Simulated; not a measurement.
# What other settings do to the phonons of ZrSi (model cell, started as rocksalt type), part 2 of 2

Wanted: the effect of changed and faulty phonon settings on ZrSi (model cell, started as rocksalt type).

DFT PBEsol, scalar-relativistic, plane waves, PAW; PAW set soft_1.

So far, highest frequency on the path or at a solved wavevector (cm⁻¹): step 3 (response at finite wavevector) 362.

The structure was built from a prototype and need not be the compound's stable phase.

**5. Test: shifted k mesh**

The change under test: shifted k mesh. A shifted mesh samples other points and can lower the symmetry. Against the base run the input also has a 2×2×2 q mesh.

This step: DFT PBEsol, scalar-relativistic, plane waves, PAW; PAW set soft_1.

Input file input.yaml:

```yaml
crystal:
  lattice:
    - [0.0, 2.6708369665, 2.6708369665]
    - [2.6708369665, 0.0, 2.6708369665]
    - [2.6708369665, 2.6708369665, 0.0]
  atoms:
    - { symbol: Zr, position: [0.0, 0.0, 0.0] }
    - { symbol: Si, position: [0.5, 0.5, 0.5] }
kpoints:
  mp_grid: { grid: [16, 16, 16], shift: [0.5, 0.5, 0.5] }
hamiltonian:
  xc: pbesol
  pseudopotentials: { kind: paw, paw: { folder: soft_1 }, xc_functional: pbe }
scf:
  occupations: { method: methfessel_paxton, width: 0.2 }
output:
  eigenvalues: true
phonons:
  method: dfpt
  qmesh: [2, 2, 2]
  temperatures: { t_max: 1000, t_step: 50 }
  qpath:
    path:
      - [[0.0, 0.0, 0.0], [0.5, 0.0, 0.5], [0.625, 0.25, 0.625]]
      - [[0.375, 0.375, 0.75], [0.0, 0.0, 0.0], [0.5, 0.5, 0.5], [0.5, 0.25, 0.75], [0.5, 0.0, 0.5]]
    npoints: 10
```

On the command line:

```bash
dft run input.yaml --threads 4 --pin off --max-ram 10240MiB --backend cpu --events-out ev --progress --plain --runs-dir out
```

Numbers of over 12 decimals in the logs are rounded to 6 here.

The program printed:

```text
Warning: crystal.symmetry: narrowed to the stabiliser of the k-point mesh — unitary ops 48 → 12; excluded 36 operations that carry a point of the 16×16×16 mesh (shift [0.5, 0.5, 0.5]) off the mesh (the run samples exactly the mesh kpoints.mp_grid names, as under crystal.symmetry.detect: false, and its converged state has the mesh's symmetry, not the crystal's; ε∞, the Born charges and the force constants of a linear  [...]
[...]
Crystal: 2 atoms, lattice volume = 38.104 Å³
Basis set: ecut = 420 eV, 725 PW (Γ), exchange–correlation on 54×54×54 points (8 copies of the dense FFT grid, shifted against one another)
Bands: 12, of which v1, the nominal top of the filled ones, is band 8 counted from 1 (7 counted from 0)
Symmetry: 12 space group operations
k-points: 408 of 4096
[...]
SCF iter   1: F=—  HF=-4751.730553 eV  |F-HF|=—  |Δ(HF+E_count)|=         —  Δρ=2.91e-2  dr2=3.32e-1  ethr=3.10e-3  ⟨swp⟩=5.1  Hψ=28861  notcnv=0
[...]
SCF iter   9: F=-4751.646372 eV  HF=-4751.646372 eV  |F-HF|=0.00e0  |Δ(HF+E_count)|=  8.19e-12  S|Δr|=    0.00e0  Δρ=3.26e-8  dr2=3.87e-13  ethr=1.00e-12  ⟨swp⟩=5.0  Hψ=17755  notcnv=0
SCF 1 converged in 9 iterations: F = -4751.646372 eV  dr2 = 3.87e-13
[...]
Symmetry: 48 space group operations
k-points: 145 of 4096
[...]
SCF iter   5: F=-4751.646445 eV  HF=-4751.646445 eV  |F-HF|=1.82e-12  |Δ(HF+E_count)|=  7.28e-12  S|Δr|=    0.00e0  Δρ=6.27e-8  dr2=1.83e-12  ethr=1.00e-12  ⟨swp⟩=3.0  Hψ=4268  notcnv=0
SCF 2 converged in 5 iterations: F = -4751.646445 eV  dr2 = 1.83e-12
[...]
SCF converged after 9 iterations
[...]
Free energy (F): -4751.646372 eV
[...]
Internal energy: -4751.646615 eV  (E = F + TS)
E sigma→0 (E₀):  -4751.646433 eV
Entropy (-TS):   0.000243 eV (0.122 meV/atom)
Fermi energy:    11.888673 eV
[...]
--- Band table (eV; the first three rows and the last of 408) ---
  k-point 0: bands = [... 4 lower, 2.2460, 11.8493, 11.9014, 11.9014, 12.5074, 12.5074, 14.3263, 14.4403]
  k-point 1: bands = [... 4 lower, 2.3397, 11.6297, 11.7791, 11.9210, 12.1200, 12.4543, 14.3805, 14.6693]
  k-point 2: bands = [... 4 lower, 2.5698, 11.0651, 11.4413, 11.4467, 12.2397, 12.5036, 14.3035, 15.4462]
  k-point 407: bands = [... 4 lower, 5.2711, 7.0496, 9.7117, 9.7624, 14.5614, 14.6022, 15.4955, 16.5748]
[...]
ASR residual: 1.295e-5 → 0.000e0 eV/Å²; symmetrization residual: 4.582e-7 eV/Å²
  The mean over the crystal's operations that its state keeps, some of which do not keep the k mesh, moved the zone centre's force constants by up to 2.637e-3 eV/Å²
  ASR residual per site (eV/Å²): 3.63e-6 1.29e-5
  Γ frequencies (cm⁻¹): 0.00 0.00 0.00 362.35 362.35 362.35
--- Phonons (arbitrary-q DFPT): 4 irreducible q on the 2×2×2 mesh ---
[...]
interpolated dispersion: 62 rows × 6 modes
[...]
```

Elapsed: 2.4 min, on 4 threads of Arm Neoverse V2, shared host; peak memory 2.1 GiB.

Numbers from this step:

* sum-rule residual before enforcement: 1.29e-5 eV/Å²
* highest frequency on the path or at a solved wavevector: 362.5 cm⁻¹
* mean frequency: 244.9 cm⁻¹
* Debye temperature (second moment): 490 K
* logarithmic mean frequency: 222.7 cm⁻¹
* highest optical mode at the zone centre (no LO-TO term): 362.4 cm⁻¹
* lowest optical zone-centre mode: 362.4 cm⁻¹
* lowest mode on the q mesh (acoustic modes at Γ apart): 114.2 cm⁻¹
* zero-point energy per atom: 45.54 meV
* heat capacity at 300 K: 21.97 J/(mol atoms K)
* vibrational entropy at 300 K: 24.88 J/(mol atoms K)
* edges of the widest gap between branches, on path and mesh: 224.8, 312.5 cm⁻¹

Frequencies (cm⁻¹) solved at each irreducible wavevector; negative means imaginary. Frequencies by wavevector, by row:

```csv
q in reciprocal lattice units,star,mode 1,mode 2,mode 3,mode 4,mode 5,mode 6
0 0 0,1,0,0,0,362.4,362.4,362.4
0 0 -0.5,3,179.1,179.1,224.8,320.1,320.1,350.5
0 -0.5 -0.5,3,114.2,114.2,123.6,333.4,345,345
-0.5 -0.5 -0.5,1,179.1,179.1,224.8,320.1,320.1,350.5
```

Patterns of degenerate modes are one choice out of their space. Modes at Γ, with each element's share of the kinetic energy:

```csv
mode,frequency (cm⁻¹),symmetry,Zr %,Si %
1,0.0,acoustic,76,24
2,0.0,acoustic,76,24
3,0.0,acoustic,76,24
4,362.4,T1u,24,76
5,362.4,T1u,24,76
6,362.4,T1u,24,76
```

With shifted k mesh the modes at Γ move by up to 0.4 cm⁻¹.

**6. Test: a typed displacement of 0.0005 Å**

The change under test: a typed displacement of 0.0005 Å. A short step drowns in force noise and a long one picks up anharmonic terms. Against the base run the input also has finite displacements, to which this key belongs, in place of linear response, in a 2×2×2 supercell.

input.yaml, as its differences from that of step 5:

```diff
@@ -9,3 +9,3 @@
 kpoints:
-  mp_grid: { grid: [16, 16, 16], shift: [0.5, 0.5, 0.5] }
+  mp_grid: { grid: [16, 16, 16] }
 hamiltonian:
@@ -18,4 +18,4 @@
 phonons:
-  method: dfpt
-  qmesh: [2, 2, 2]
+  method: fd
+  supercell: [2, 2, 2]
   temperatures: { t_max: 1000, t_step: 50 }
@@ -26 +26,2 @@
     npoints: 10
+  amplitude: 0.0005
```

The program printed:

```text
[...]
Crystal: 16 atoms, lattice volume = 304.833 Å³
Basis set: ecut = 420 eV, 5961 PW (Γ), exchange–correlation on 108×108×108 points (8 copies of the dense FFT grid, shifted against one another)
Bands: 82, of which v1, the nominal top of the filled ones, is band 64 counted from 1 (63 counted from 0)
Symmetry: 384 space group operations
k-points: 29 of 512
[...]
SCF iter   1: F=—  HF=-38013.171559 eV  |F-HF|=—  |Δ(HF+E_count)|=         —  Δρ=2.89e-8  dr2=2.43e-12  ethr=1.00e-12  ⟨swp⟩=3.0  Hψ=6090  notcnv=0
[...]
SCF iter   2: F=-38013.171559 eV  HF=-38013.171559 eV  |F-HF|=2.18e-11  |Δ(HF+E_count)|=  2.18e-11  S|Δr|=    0.00e0  Δρ=1.75e-8  dr2=7.91e-13  ethr=1.00e-12  ⟨swp⟩=4.4  Hψ=7178  notcnv=0
SCF 1 converged in 2 iterations: F = -38013.171559 eV  dr2 = 7.91e-13
[...]
Crystal: 2 atoms, lattice volume = 38.104 Å³
Basis set: ecut = 420 eV, 725 PW (Γ), exchange–correlation on 54×54×54 points (8 copies of the dense FFT grid, shifted against one another)
Bands: 12, of which v1, the nominal top of the filled ones, is band 8 counted from 1 (7 counted from 0)
Symmetry: 48 space group operations
k-points: 145 of 4096
[...]
SCF iter   2: F=-4751.646445 eV  HF=-4751.646445 eV  |F-HF|=2.73e-12  |Δ(HF+E_count)|=   1.68e-6  S|Δr|=    0.00e0  Δρ=1.03e-7  dr2=4.52e-12  ethr=1.00e-12  ⟨swp⟩=5.0  Hψ=6473  notcnv=0
SCF 2 converged in 2 iterations: F = -4751.646445 eV  dr2 = 4.52e-12
[...]
Symmetry: 8 space group operations
k-points: 59 of 512 (time reversal used)
[...]
SCF iter   7: F=-38013.171558 eV  HF=-38013.171558 eV  |F-HF|=1.46e-11  |Δ(HF+E_count)|=    0.00e0  S|Δr|=    0.00e0  Δρ=4.34e-9  dr2=8.99e-14  ethr=1.00e-12  ⟨swp⟩=4.7  Hψ=14883  notcnv=0
SCF 3 converged in 7 iterations: F = -38013.171558 eV  dr2 = 8.99e-14
[...]
SCF iter   7: F=-38013.171558 eV  HF=-38013.171558 eV  |F-HF|=1.46e-11  |Δ(HF+E_count)|=  7.28e-12  S|Δr|=    0.00e0  Δρ=2.85e-9  dr2=4.20e-14  ethr=1.00e-12  ⟨swp⟩=4.4  Hψ=15501  notcnv=0
SCF 4 converged in 7 iterations: F = -38013.171558 eV  dr2 = 4.20e-14
[...]
SCF converged after 2 iterations
[...]
Free energy (F): -38013.171559 eV
[...]
Internal energy: -38013.176100 eV  (E = F + TS)
E sigma→0 (E₀):  -38013.172694 eV
Entropy (-TS):   0.004540 eV (0.284 meV/atom)
Fermi energy:    11.893997 eV
[...]
--- Band table (eV; the first three rows and the last of 29) ---
  k-point 0: bands = [... 60 lower, 11.8996, 12.3282, 12.3282, 12.3282, 12.3282, 12.3282, 12.3282, 12.5777, ... 14 higher]
  k-point 1: bands = [... 60 lower, 11.8871, 12.0475, 12.0475, 12.0475, 12.2715, 12.2715, 12.2715, 12.3621, ... 14 higher]
  k-point 2: bands = [... 60 lower, 11.5352, 11.5352, 11.5667, 11.5667, 12.2603, 12.2603, 12.2603, 12.3271, ... 14 higher]
  k-point 28: bands = [... 60 lower, 10.6540, 10.6540, 10.6540, 10.6540, 12.5662, 12.5662, 12.5662, 12.5662, ... 14 higher]
--- Phonons: 2 displaced members + reference (amplitude 0.0005 Å, Σ member SCF iterations 14) ---
  symmetry images taken by strict's conditions (phonons.symmetry_images: auto; settled by no image being taken that strict refuses)
  ASR residual: 5.481e-5 → 0.000e0 eV/Å²; symmetrization residual: 1.207e-4 eV/Å²
  largest component of a force at the reference: 5.4e-29 eV/Å
  ASR residual per site (eV/Å²): 5.48e-5 3.07e-5
  Γ frequencies (cm⁻¹): 0.00 0.00 0.00 361.97 361.97 361.97
[...]
```

It took 59 s on 4 threads; peak memory 1.7 GiB; 3.9 min of CPU time.

Numbers from this step:

| Item | Value |
| --- | --- |
| atoms in the supercell | 16 |
| sum-rule residual before enforcement | 5.48e-5 eV/Å² |
| highest frequency on the path or at a solved wavevector | 362.1 cm⁻¹ |
| mean frequency | 245.1 cm⁻¹ |
| logarithmic mean frequency | 222.9 cm⁻¹ |
| highest optical mode at the zone centre (no LO-TO term) | 362.0 cm⁻¹ |
| lowest optical zone-centre mode | 362.0 cm⁻¹ |
| zero-point energy per atom | 45.58 meV |
| heat capacity at 300 K | 21.96 J/(mol atoms K) |
| vibrational entropy at 300 K | 24.85 J/(mol atoms K) |

Patterns of degenerate modes are one choice out of their space. The modes at Γ (shares of kinetic energy by element, %):

```csv
mode,frequency (cm⁻¹),symmetry,Zr %,Si %
1,0.0,acoustic,76,24
2,0.0,acoustic,76,24
3,0.0,acoustic,76,24
4,362.0,T1u,24,76
5,362.0,T1u,24,76
6,362.0,T1u,24,76
```

With finite displacements and a typed displacement of 0.0005 Å in place of linear response, the modes at Γ move by less than 0.1 cm⁻¹.

**7. Summary of results**

| Property | Result |
| --- | --- |
| highest optical mode at the zone centre (no LO-TO term), base | 362 cm⁻¹ |
| lowest optical zone-centre mode, base | 362 cm⁻¹ |
| highest optical mode at the zone centre (no LO-TO term), shifted k mesh | 362 cm⁻¹ |
| lowest optical zone-centre mode, shifted k mesh | 362 cm⁻¹ |
| highest optical mode at the zone centre (no LO-TO term), a typed displacement of 0.0005 Å | 362 cm⁻¹ |
| lowest optical zone-centre mode, a typed displacement of 0.0005 Å | 362 cm⁻¹ |

What this shows: With a supercell key the run was refused at the start: a supercell asked of linear response. With shifted k mesh the modes at Γ move by up to 0.4 cm⁻¹. With finite displacements and a typed displacement of 0.0005 Å in place of linear response, the modes at Γ move by less than 0.1 cm⁻¹. With no gap, or one that is small against the smearing, the frequencies hang on the k mesh and the smearing, most of all near Kohn anomalies. The PAW files were made for PBE and serve the other functionals too. A phonon run warned that its eigensolver left some bands unconverged in a pass. The starting cell was built on a prototype and not taken from a measurement, so the phase need not exist. These are harmonic frequencies at zero temperature: anharmonic shifts, linewidths and thermal expansion are left out.

[Logs are printed without paths, hosts, clocks, repeated set-up lines and the standing remarks that a program may print on its own settings, such as how far it seeks lower states.]

[Hosts, paths, dates, database ids (printed as entryN), source tags and the programs' standing remarks are cut or masked in the printed files.]
